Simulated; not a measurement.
# La on V(100): change of the work function, part 2 of 6

How does La on the hollow site change the work function of V(100) as the layer fills?

Plane-wave DFT, PBE, built-in PAW (the session's first sound run).

So far, work function, upper face (eV): step 2 (the clean slab) 3.71.

**3. Adsorbate added, coverage 0.25 ML**

System of this step: LaV20 (La/V(100)). The cell holds 21 atoms: 20 V and 1 La. Its edges and angles: a = 6.040 Å, b = 6.040 Å, c = 26.895 Å, α = 90.0°, β = 90.0°, γ = 90.0°. Vacuum lies along c.

The clean slab as it ended is repeated in the plane and the adsorbate is set on one face; the cell's size fixes the coverage, and the k-mesh shrinks with it to keep the sampling density about even. Adsorbate and upper layers relax, since the dipole depends on the height.

The input, input.yaml:

```yaml
crystal:
  lattice:
    - [6.04, 0.0, 0.0]
    - [0.0, 6.04, 0.0]
    - [0.0, 0.0, 26.8946286773]
  atoms:
    - { symbol: V, position: [0.0, 0.0, 0.3346393106] }
    - { symbol: V, position: [0.25, 0.25, 0.3907843506] }
    - { symbol: V, position: [0.0, 0.0, 0.4452751376] }
    - { symbol: V, position: [0.25, 0.25, 0.5020055395] }
    - { symbol: V, position: [0.0, 0.0, 0.5493893447] }
    - { symbol: V, position: [0.0, 0.5, 0.3346393106] }
    - { symbol: V, position: [0.25, 0.75, 0.3907843506] }
    - { symbol: V, position: [0.0, 0.5, 0.4452751376] }
    - { symbol: V, position: [0.25, 0.75, 0.5020055395] }
    - { symbol: V, position: [0.0, 0.5, 0.5493893447] }
    - { symbol: V, position: [0.5, 0.0, 0.3346393106] }
    - { symbol: V, position: [0.75, 0.25, 0.3907843506] }
    - { symbol: V, position: [0.5, 0.0, 0.4452751376] }
    - { symbol: V, position: [0.75, 0.25, 0.5020055395] }
    - { symbol: V, position: [0.5, 0.0, 0.5493893447] }
    - { symbol: V, position: [0.5, 0.5, 0.3346393106] }
    - { symbol: V, position: [0.75, 0.75, 0.3907843506] }
    - { symbol: V, position: [0.5, 0.5, 0.4452751376] }
    - { symbol: V, position: [0.75, 0.75, 0.5020055395] }
    - { symbol: V, position: [0.5, 0.5, 0.5493893447] }
    - { symbol: La, position: [0.25, 0.25, 0.6653606894] }
kpoints:
  mp_grid: { grid: [5, 5, 1] }
hamiltonian:
  xc: pbe
scf:
  occupations: { method: fermi_dirac, width: 0.1 }
  convergence: { dr2_threshold: 1.0e-08 }
efield:
  axis: 3
  dipole_correction: true
  ramp_position: 0.97
  ramp_width: 0.06
relax:
  f_tol: 0.02
  max_steps: 60
  constraints: [{ sites: [0, 1, 5, 6, 10, 11, 15, 16] }]
output:
  bader: true
  dos: { projected: true, e_range: [-8, 4] }
  write_potential: true
  write_density: true
  volumetric_format: npy
  elf: true
```

Launch:

```
$ dft run input.yaml --threads 4 --pin off --max-ram 12288MiB --backend cpu --events-out ev --progress --plain --runs-dir out
```

Numbers of over 12 decimals in the logs are rounded to 6 here.

What it wrote:

```text
La: projections on atomic orbitals take those of the free atom [Kr 4d10] 4f0 5s2 5p6 5d1 6s2, of charge +0.00 (hamiltonian.pseudopotentials.projection_atoms); the dataset's partial waves leave at most 1.9e-5 of an orbital's norm unspanned inside its sphere
[...]
Crystal: 21 atoms, lattice volume = 981.159 Å³
Basis set: ecut = 420 eV, 19205 PW (Γ), exchange–correlation on 90×90×360 points (8 copies of the dense FFT grid, shifted against one another)
Bands: 163, of which v1, the nominal top of the filled ones, is band 136 counted from 1 (135 counted from 0)
Symmetry: 8 space group operations
[...]
k-points: 6 of 25
[...]
SCF iter   1: F=—  HF=-64488.920476 eV  |F-HF|=—  |Δ(HF+E_count)|=         —  Δρ=1.04e-1  dr2=8.72e2  ethr=1.77e-3  p=0.495 e·Å  D=9.12e-2 V/Å  ΔV_dip=-2.45 eV  dr2_dipole=3.67e2  V_vac-E_F(+/−)=1.72/4.17 eV  ⟨swp⟩=10.2  Hψ=4379  notcnv=0
[...]
SCF iter  29: F=-64485.843404 eV  HF=-64485.843404 eV  |F-HF|=6.75e-9  |Δ(HF+E_count)|=   4.27e-7  Δρ=7.93e-7  dr2=8.45e-9  ethr=3.69e-12  p=0.269 e·Å  D=4.96e-2 V/Å  ΔV_dip=-1.34 eV  dr2_dipole=1.26e-10  V_vac-E_F(+/−)=2.50/3.83 eV  ⟨swp⟩=13.8  Hψ=8395  notcnv=0
SCF 1 converged in 29 iterations: F = -64485.843404 eV  dr2 = 8.45e-9
[...]
relax step   1: F+E_penalty+E_count = -64485.84340427 eV  Δ(F+E_penalty+E_count) = +0.000e0 eV  max|allowed force component| = 1.697e0 eV/Å  Δτ_max = 0.0000 Å  (29 SCF iters, accepted)
[...]
SCF iter   1: F=—  HF=-64486.294290 eV  |F-HF|=—  |Δ(HF+E_count)|=         —  Δρ=6.02e-3  dr2=2.35e0  ethr=7.61e-4  p=0.269 e·Å  D=4.96e-2 V/Å  ΔV_dip=-1.34 eV  dr2_dipole=4.44e-1  V_vac-E_F(+/−)=2.51/3.84 eV  ⟨swp⟩=1.3  Hψ=2877  notcnv=0
[...]
eigensolver tolerance schedule calibrated: the retry pair's looser diagonalisation under-reported the residual by θ = 0.12 (0.20/decade); ethr = c·dr2/N_el runs at the constant in force after the calibration composes with the one it found (an armed cap, an earlier calibration), c = 2.6e-2
[...]
SCF iter   2: F=—  HF=-64486.259812 eV  |F-HF|=—  |Δ(HF+E_count)|=   3.45e-2  Δρ=6.78e-3  dr2=6.77e-1  ethr=2.23e-4  p=0.283 e·Å  D=5.22e-2 V/Å  ΔV_dip=-1.41 eV  dr2_dipole=5.46e-2  V_vac-E_F(+/−)=2.44/3.84 eV  ⟨swp⟩=3.2  Hψ=1469  notcnv=0
[...]
SCF iter  14: F=-64486.229319 eV  HF=-64486.229319 eV  |F-HF|=1.46e-10  |Δ(HF+E_count)|=   1.00e-8  Δρ=3.32e-7  dr2=2.36e-9  ethr=1.00e-12  p=0.284 e·Å  D=5.24e-2 V/Å  ΔV_dip=-1.41 eV  dr2_dipole=2.82e-11  V_vac-E_F(+/−)=2.42/3.83 eV  ⟨swp⟩=11.3  Hψ=6675  notcnv=0
SCF 2 converged in 14 iterations: F = -64486.229319 eV  dr2 = 2.36e-9
relax step   2: F+E_penalty+E_count = -64486.22931936 eV  Δ(F+E_penalty+E_count) = -3.859e-1 eV  max|allowed force component| = 1.742e0 eV/Å  Δτ_max = 0.1949 Å  (14 SCF iters, accepted)
[...]
SCF iter  12: F=-64486.596416 eV  HF=-64486.596416 eV  |F-HF|=2.23e-9  |Δ(HF+E_count)|=   6.05e-9  Δρ=3.90e-7  dr2=3.73e-9  ethr=3.69e-12  p=0.294 e·Å  D=5.42e-2 V/Å  ΔV_dip=-1.46 eV  dr2_dipole=2.82e-10  V_vac-E_F(+/−)=2.38/3.83 eV  ⟨swp⟩=10.8  Hψ=6744  notcnv=0
SCF 3 converged in 12 iterations: F = -64486.596416 eV  dr2 = 3.73e-9
relax step   3: F+E_penalty+E_count = -64486.59641642 eV  Δ(F+E_penalty+E_count) = -3.671e-1 eV  max|allowed force component| = 1.674e0 eV/Å  Δτ_max = 0.1949 Å  (12 SCF iters, accepted)
[...]
relax step   4: F+E_penalty+E_count = -64486.94118821 eV  Δ(F+E_penalty+E_count) = -3.448e-1 eV  max|allowed force component| = 1.411e0 eV/Å  Δτ_max = 0.1965 Å  (11 SCF iters, accepted)
[...]
relax step   5: F+E_penalty+E_count = -64487.19785011 eV  Δ(F+E_penalty+E_count) = -2.567e-1 eV  max|allowed force component| = 9.223e-1 eV/Å  Δτ_max = 0.1965 Å  (10 SCF iters, accepted)
[...]
relax step   6: F+E_penalty+E_count = -64487.31330205 eV  Δ(F+E_penalty+E_count) = -1.155e-1 eV  max|allowed force component| = 5.608e-1 eV/Å  Δτ_max = 0.2000 Å  (11 SCF iters, accepted)
[...]
relax step   7: F+E_penalty+E_count = -64487.36032456 eV  Δ(F+E_penalty+E_count) = -4.702e-2 eV  max|allowed force component| = 1.276e-1 eV/Å  Δτ_max = 0.0882 Å  (11 SCF iters, accepted)
[...]
relax step   8: F+E_penalty+E_count = -64487.36299600 eV  Δ(F+E_penalty+E_count) = -2.671e-3 eV  max|allowed force component| = 9.103e-2 eV/Å  Δτ_max = 0.0156 Å  (8 SCF iters, accepted)
SCF iter   1: F=—  HF=-64487.368272 eV  |F-HF|=—  |Δ(HF+E_count)|=         —  Δρ=1.41e-3  dr2=7.87e-2  ethr=2.16e-4  p=0.260 e·Å  D=4.80e-2 V/Å  ΔV_dip=-1.29 eV  dr2_dipole=1.74e-2  V_vac-E_F(+/−)=2.55/3.84 eV  ⟨swp⟩=3.0  Hψ=1757  notcnv=0
[...]
SCF iter   9: F=-64487.365203 eV  HF=-64487.365203 eV  |F-HF|=1.64e-8  |Δ(HF+E_count)|=   7.03e-8  Δρ=5.20e-7  dr2=3.48e-9  ethr=3.69e-12  p=0.257 e·Å  D=4.75e-2 V/Å  ΔV_dip=-1.28 eV  dr2_dipole=5.02e-11  V_vac-E_F(+/−)=2.56/3.83 eV  ⟨swp⟩=10.8  Hψ=6842  notcnv=0
SCF 9 converged in 9 iterations: F = -64487.365203 eV  dr2 = 3.48e-9
relax step   9: F+E_penalty+E_count = -64487.36520268 eV  Δ(F+E_penalty+E_count) = -2.207e-3 eV  max|allowed force component| = 9.600e-3 eV/Å  Δτ_max = 0.0263 Å  (9 SCF iters, accepted)
NSCF: frozen V_eff on 6 k-points
the search or the solves at the SCF's close seem to have found levels that the self-consistency loop had missed (the run counts 1). By its estimate they hold 9.90e-8 electrons. The energies and the density leave them out; if the run goes on with those levels, later outputs use occupations computed again with them
[...]
SCF converged after 9 iterations
Free energy (F): -64487.365203 eV
[...]
Internal energy: -64486.323757 eV  (E = F + TS)
E sigma→0 (E₀):  -64486.844480 eV
Entropy (-TS):   -1.041446 eV (-49.593 meV/atom)
Fermi energy:    2.932511 eV
Dipole field:    D = 0.047470 V/Å  (p = 0.257396 e·Å, saw-weighted, corrected)
Work function:   Φ+ = 2.5572 eV   Φ− = 3.8339 eV
[...]
--- Forces (eV/Å), atoms counted from 1 ---
  atom   1  V     -0.02203144    -0.02203144     1.20422841
  atom   2  V     -0.00000000     0.00000000    -1.07116188
  atom   3  V      0.00191381     0.00191381     0.00305931
  atom   4  V     -0.00000000     0.00000000    -0.00959973
  atom   5  V      0.00115768     0.00115768     0.00341580
  atom   6  V     -0.02203144     0.02203144     1.20422841
  atom   7  V     -0.00000000     0.00000000    -1.24218938
  atom   8  V      0.00191381    -0.00191381     0.00305931
  atom   9  V     -0.00000000     0.00000000    -0.00340949
  atom  10  V      0.00115768    -0.00115768     0.00341580
  atom  11  V      0.02203144    -0.02203144     1.20422841
  atom  12  V     -0.00000000     0.00000000    -1.24218938
  atom  13  V     -0.00191381     0.00191381     0.00305931
  atom  14  V      0.00000000     0.00000000    -0.00340949
  atom  15  V     -0.00115768     0.00115768     0.00341580
  atom  16  V      0.02203144     0.02203144     1.20422841
  atom  17  V     -0.00000000     0.00000000    -1.27161513
  atom  18  V     -0.00191381    -0.00191381     0.00305931
  atom  19  V     -0.00000000    -0.00000000    -0.00586804
  atom  20  V     -0.00115768    -0.00115768     0.00341580
  atom  21  La     0.00000000     0.00000000     0.00664884
  max |Σ_I F_I| component: 2.04e-5 eV/Å
--- Band table (eV; the first three rows and the last of 6) ---
  k-point 0: bands = [... 132 lower, 2.9372, 3.1322, 3.1603, 3.1742, 3.1742, 3.3154, 3.3154, 3.3310, ... 23 higher]
  k-point 1: bands = [... 132 lower, 2.8640, 2.8726, 2.9738, 3.1091, 3.2552, 3.2569, 3.2775, 3.3554, ... 23 higher]
  k-point 2: bands = [... 132 lower, 2.7650, 2.8634, 2.8711, 2.9338, 3.0321, 3.0321, 3.0849, 3.1740, ... 23 higher]
  k-point 5: bands = [... 132 lower, 2.4428, 2.4690, 2.5049, 2.7503, 2.8729, 2.9648, 3.0421, 3.0475, ... 23 higher]
--- Relaxed structure (9 steps of the walk, 9 accepted, 0 SCFs on fresh bases) ---
  F+E_penalty+E_count = -64487.36520268 eV   max|allowed force component| = 9.600e-3 eV/Å
  atoms:
    - { symbol: V, position: [0.0, 0.0, 0.334639] }
    - { symbol: V, position: [0.250000, 0.250000, 0.3907843506] }
    - { symbol: V, position: [0.00204769, 0.00204769, 0.444833] }
    - { symbol: V, position: [0.250000, 0.250000, 0.506368] }
    - { symbol: V, position: [-0.012011, -0.012011, 0.549999] }
    - { symbol: V, position: [0.0, 0.500000, 0.334639] }
    - { symbol: V, position: [0.250000, 0.75, 0.3907843506] }
    - { symbol: V, position: [0.00204769, 0.497952, 0.444833] }
    - { symbol: V, position: [0.250000, 0.75, 0.500944] }
    - { symbol: V, position: [-0.012011, 0.512011, 0.549999] }
    - { symbol: V, position: [0.500000, 0.0, 0.334639] }
    - { symbol: V, position: [0.75, 0.250000, 0.3907843506] }
    - { symbol: V, position: [0.497952, 0.00204769, 0.444833] }
    - { symbol: V, position: [0.75, 0.250000, 0.500944] }
    - { symbol: V, position: [0.512011, -0.012011, 0.549999] }
    - { symbol: V, position: [0.500000, 0.500000, 0.334639] }
    - { symbol: V, position: [0.75, 0.75, 0.3907843506] }
    - { symbol: V, position: [0.497952, 0.497952, 0.444833] }
    - { symbol: V, position: [0.75, 0.75, 0.500152] }
    - { symbol: V, position: [0.512011, 0.512011, 0.549999] }
    - { symbol: La, position: [0.250000, 0.250000, 0.624257] }
--- Bader charges: 21 sites ---
  site symbol  charge [e]  shift [e]
     0      V     -0.0798     0.0002
     1      V     -0.0120     0.0009
     2      V      0.1373     0.0012
     3      V      0.0416     0.0009
     4      V     -0.2229     0.0003
     5      V     -0.0798     0.0002
     6      V      0.0214     0.0004
     7      V      0.1372     0.0012
     8      V      0.0251     0.0011
     9      V     -0.2229     0.0003
    10      V     -0.0799     0.0002
    11      V      0.0214     0.0004
    12      V      0.1372     0.0012
    13      V      0.0251     0.0011
    14      V     -0.2230     0.0003
    15      V     -0.0799     0.0002
    16      V      0.0186     0.0007
    17      V      0.1372     0.0012
    18      V     -0.0378     0.0013
    19      V     -0.2230     0.0003
    20     La      0.5586     0.0000
  estimated error of the sums over rays = 1.0e-3 e
```

Run time: 8.5 min. Hardware: 4 threads of Arm Neoverse V1, shared host; peak memory 3.7 GiB.

Step by step:

```csv
step,energy less that of the first step (eV),largest force component (eV/Å)
1,0.0000,1.6966
2,-0.3859,1.7417
3,-0.7530,1.6738
4,-1.0978,1.4113
5,-1.3544,0.9223
6,-1.4699,0.5608
7,-1.5169,0.1276
8,-1.5196,0.0910
9,-1.5218,0.0096
```

Forces are held to the 8 operations that the run works with; a distortion that breaks them can't arise in this run.

The atoms that moved most (Å):

```csv
atom,dx,dy,dz,length
La21,0.000,0.000,-1.105,1.105
V4,0.000,0.000,0.117,0.117
V5,-0.073,-0.073,0.016,0.104
V15,0.073,-0.073,0.016,0.104
V10,-0.073,0.073,0.016,0.104
V20,0.073,0.073,0.016,0.104
V19,0.000,0.000,-0.050,0.050
V9,0.000,0.000,-0.029,0.029
```

The relaxed structure:

```
V La
1.0
     6.04000    0.00000    0.00000
     0.00000    6.04000    0.00000
     0.00000    0.00000   26.89463
V La
20 1
Direct
  0.00000 0.00000 0.33464
  0.25000 0.25000 0.39078
  0.00205 0.00205 0.44483
  0.25000 0.25000 0.50637
  0.98799 0.98799 0.55000
  0.00000 0.50000 0.33464
  0.25000 0.75000 0.39078
  0.00205 0.49795 0.44483
  0.25000 0.75000 0.50094
  0.98799 0.51201 0.55000
  0.50000 0.00000 0.33464
  0.75000 0.25000 0.39078
  0.49795 0.00205 0.44483
  0.75000 0.25000 0.50094
  0.51201 0.98799 0.55000
  0.50000 0.50000 0.33464
  0.75000 0.75000 0.39078
  0.49795 0.49795 0.44483
  0.75000 0.75000 0.50015
  0.51201 0.51201 0.55000
  0.25000 0.25000 0.62426
```

Numbers from this step:

```yaml
energy_at_zero_smearing: -64486.8445 eV
work_function_upper_face: 2.557 eV
work_function_lower_face: 3.834 eV
dipole_along_the_normal: 0.2574 e·Å
step_between_the_vacuum_levels: -1.277 eV
```

Running mean over 1.51 Å of the planar mean; the ramp of the sawtooth is left out. The electron's electrostatic potential energy less the Fermi level by z:

```csv
z (Å),electron's electrostatic potential energy less the Fermi level (eV)
4,3.83
5,3.82
6,3.75
7,3.14
8,-1.27
9,-7.41
10,-7.83
11,-8.19
12,-7.96
13,-7.76
14,-9.35
15,-7.17
16,-2.23
17,-1.41
18,1.02
19,2.33
20,2.52
21,2.55
22,2.56
23,2.56
```

The density of states has structure finer than the step of the table below, so its rows give means over 0.25 eV, whole bins alone (the curve runs from -8 to 1.17 eV). Peaks (eV: height): -1.740: 77.4, -1.380: 70.2, -1.200: 85.4, -1.050: 77.6, -0.960: 83.1, 0.240: 101, 0.510: 51.3.

Table of density of states by energy, zero at the Fermi level; means over each step:

```csv
energy (eV),density of states (states/eV a cell)
-6.50,0
-6.25,0.0413
-6.00,1.25
-5.75,1.29
-5.50,1.88
-5.25,1.90
-5.00,0.946
-4.75,1.20
-4.50,4.92
-4.25,1.91
-4.00,4.88
-3.75,2.35
-3.50,7.80
-3.25,5.72
-3.00,16.0
-2.75,23.5
-2.50,21.8
-2.25,31.9
-2.00,18.7
-1.75,27.7
-1.50,26.0
-1.25,38.4
-1.00,56.5
-0.75,39.6
-0.50,34.6
-0.25,31.3
0.00,28.0
0.25,46.0
0.50,40.6
0.75,25.3
1.00,23.5
```

Projected DOS per atom over height of the atomic layer and energy from the Fermi level. Layers: V4 V4 V4 V4 V4 La from below.

Ten even steps from '_' (0.00 states/eV) to '@' (3.64 states/eV), each cell a mean:
```
==..::..==@@
%%::::::++%%
**--::::++%%
++------====
++====--++==
++++++++++--
----::----..
----::--::..
--==------..
..::----::..
__......____
____________
____________
____________
____________
____________
____________
____________
____________
____________
____________
____________
```
Columns: height of the atomic layer (Å) from 9 to 16.8 (not evenly spaced); rows upwards: energy from the Fermi level (eV) from -7.96 to 1.15.

Valence density in the ca plane at fractional y = 0.250, with atoms of V and La within 0.2 Å of it. It is the smooth field of the valence electrons, not physical close to the nuclei.

Ten steps, logarithmic in the rise over the least value, from '0' (0 e/Å³) to '9' (14 e/Å³), each cell a mean:
```
01112222222222222221111000000000000000000000
00112234322222344321110000000000000000000000
00111368752223578531110000000000000000000000
00111489973223799731110000000000000000000000
00111379863223699631110000000000000000000000
00111246642222466421110000000000000000000000
01112222222222222221111000000000000000000000
01112222222222222222111111000000000000000000
01112222222222222222111222210000000000000000
00112234432222234322222344421000000000000000
00111368752222478642223555542000000000000000
00111489973222699852224555542100000000000000
00111379862222589842224555542100000000000000
00111246542222356532223455431000000000000000
01112222222222222222112233320000000000000000
01112222222222222222111111100000000000000000
```
Columns run along c (16.0 Å, from fractional 0.29 to 0.88 of the cell), rows up along a (6.0 Å). Atoms in or near the plane, at fractional coordinates: V at (0.39, 0.25), V at (0.51, 0.25), V at (0.39, 0.75), V at (0.50, 0.75), La at (0.62, 0.25).

ELF in the ca plane at fractional y = 0.250, with atoms of V and La within 0.2 Å of it. It is the smooth field of the valence electrons, not physical close to the nuclei.

Values, 9 rows by 16 columns, each cell a mean:
```
0.35 0.48 0.26 0.34 0.46 0.24 0.36 0.43 0.32 0.12 0.06 0.05 0.02 0.00 0.00 0.00
0.58 0.37 0.53 0.39 0.32 0.54 0.37 0.42 0.46 0.26 0.09 0.03 0.01 0.00 0.00 0.00
0.61 0.34 0.60 0.43 0.29 0.61 0.40 0.41 0.47 0.28 0.10 0.03 0.01 0.00 0.00 0.00
0.40 0.46 0.25 0.30 0.45 0.24 0.30 0.43 0.35 0.14 0.07 0.04 0.02 0.00 0.00 0.00
0.28 0.48 0.39 0.46 0.44 0.38 0.48 0.47 0.25 0.26 0.10 0.07 0.04 0.01 0.00 0.00
0.48 0.43 0.32 0.30 0.43 0.28 0.30 0.42 0.58 0.76 0.36 0.12 0.08 0.02 0.00 0.00
0.65 0.33 0.63 0.45 0.30 0.57 0.53 0.25 0.56 0.42 0.54 0.14 0.10 0.03 0.00 0.00
0.53 0.41 0.41 0.33 0.40 0.36 0.35 0.37 0.62 0.73 0.42 0.13 0.08 0.02 0.00 0.00
0.30 0.48 0.34 0.42 0.44 0.34 0.42 0.49 0.29 0.39 0.13 0.08 0.05 0.01 0.00 0.00
```
Columns run along c (16.0 Å, from fractional 0.29 to 0.88 of the cell), rows up along a (6.0 Å). Atoms in or near the plane, at fractional coordinates: V at (0.39, 0.25), V at (0.51, 0.25), V at (0.39, 0.75), V at (0.50, 0.75), La at (0.62, 0.25).

Electrostatic potential energy in the ca plane at fractional y = 0.250, with atoms of V and La within 0.2 Å of it. With pseudopotentials it is smooth inside the atoms' cores, unlike the true potential.

Values in eV, 9 rows by 16 columns, each cell a mean:
```
  5   4  -2   0   4  -3   1   5   5   4   5   5   6   6   6   6
  6   2 -23 -17   1 -23 -16   6   7   6   6   6   6   6   6   6
  7   2 -24 -18   1 -24 -18   6   7   7   6   6   6   6   6   6
  5   4  -7  -3   4  -7  -2   5   6   5   5   6   6   6   6   6
  4   4   3   4   4   3   4   5   1  -1   3   5   6   6   6   6
  6   3 -15  -8   4 -12 -11   3 -16 -23  -1   4   5   6   6   6
  7   2 -24 -19   2 -23 -22   1 -25 -25  -6   4   5   6   6   6
  6   3 -19 -12   3 -17 -15   3 -20 -26  -3   4   5   6   6   6
  4   4   2   3   4   2   3   4  -1  -5   2   5   6   6   6   6
```
Columns run along c (16.0 Å, from fractional 0.29 to 0.88 of the cell; values clipped at the 3rd and 97th percentile), rows up along a (6.0 Å). Atoms in or near the plane, at fractional coordinates: V at (0.39, 0.25), V at (0.51, 0.25), V at (0.39, 0.75), V at (0.50, 0.75), La at (0.62, 0.25).

The relaxation took 9 steps and lowered the energy by 1.5 eV; the largest force on the free atoms ends at 0.0096 eV/Å.

By hand: a sheet of dipoles makes a step −p/(ε₀A) in the electron's potential. With e/ε₀ = 180.95 V·Å, p = 0.2574 e·Å and A = 36.48 Å², that is −180.95 × (0.2574) / 36.48 = -1.277 eV, and the two vacuum levels of the run differ by -1.277 eV.

The covered face has 2.56 eV, -1.15 eV against the clean one; the bare back face has moved by +0.00 eV, a measure of how thin the slab is.

[end of part 2 of 6]

[Logs are printed without paths, hosts, clocks, repeated set-up lines and the standing remarks that a program may print on its own settings, such as how far it seeks lower states.]

[Hosts, paths, dates, database ids (printed as entryN), source tags and the programs' standing remarks are cut or masked in the printed files.]

[Maps of the electrostatic potential energy from the program leave out the sawtooth potential of an applied field or a dipole correction, so their vacuum need not be flat; planar profiles and work functions include it.]

[The density of states shown here was stored with 400 of the rows of the run's finer table, so its peaks can read low, often by over a quarter, or be missed, and its means over a window can be off by a tenth or more.]
